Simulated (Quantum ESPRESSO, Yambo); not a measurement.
Two runs on BP (honeycomb monolayer).

The cell holds 2 atoms: 1 B and 1 P. Its edges and angles: a = 3.213 Å, b = 3.213 Å, c = 14.000 Å, α = 90.0°, β = 90.0°, γ = 120.0°. Vacuum lies along c.

```xyz
2
Lattice="3.2130 0.0000 0.0000 -1.6065 2.7825 0.0000 0.0000 0.0000 14.0000" Properties=species:S:1:pos:R:3
B     0.0000    1.8550    7.0000
P     1.6065    0.9275    7.0000
```

The structure was relaxed with PBE. The runs that relaxed it are not among those shown.

The first (Yambo, G0W0 on PBE, norm-conserving files, 9×9×1 mesh, 156 bands, screening to 176.9 eV, Godby-Needs plasmon pole) moved the gap on the mesh from 0.90 eV to 1.92 eV.

Question: What gap does the second give (Yambo, one-shot Hartree-Fock on PBE, norm-conserving files, 9×9×1 mesh, 156 bands, static)?

4.95 eV, that is +3.03 eV from the first. Without screening, exchange opens the gap far too much.

Measured cost of this study's runs, whether or not they are used above (BP, 2 atoms, cutoff 68 Ry), all on 4 MPI ranks of Arm Neoverse V2, shared host:

| program | run | level | k-mesh | bands | screening cutoff | frequencies | wall time |
| --- | --- | --- | --- | --- | --- | --- | --- |
| Quantum ESPRESSO's pw.x | SCF | PBE | 12×12×1 | – | – | – | 5.3 s |
| Quantum ESPRESSO's pw.x | states at fixed density | PBE | 9×9×1 | 331 | – | – | 80 s |

Each time is that of one step. Some steps read the files of earlier runs, which need not all be listed here.

[Paths, hosts, dates, memory and timing lines, banners, echoed tables and standing remarks are left out of the program output.]

[Logs are printed without paths, hosts, clocks, repeated set-up lines and the standing remarks that a program may print on its own settings, such as how far it seeks lower states.]

[Runs of the session that timed out or met a known fault of the program may be left out.]

[Hosts, paths, dates, database ids (printed as entryN), source tags and the programs' standing remarks are cut or masked in the printed files.]

[This study's Quantum ESPRESSO runs used version 7.5.]
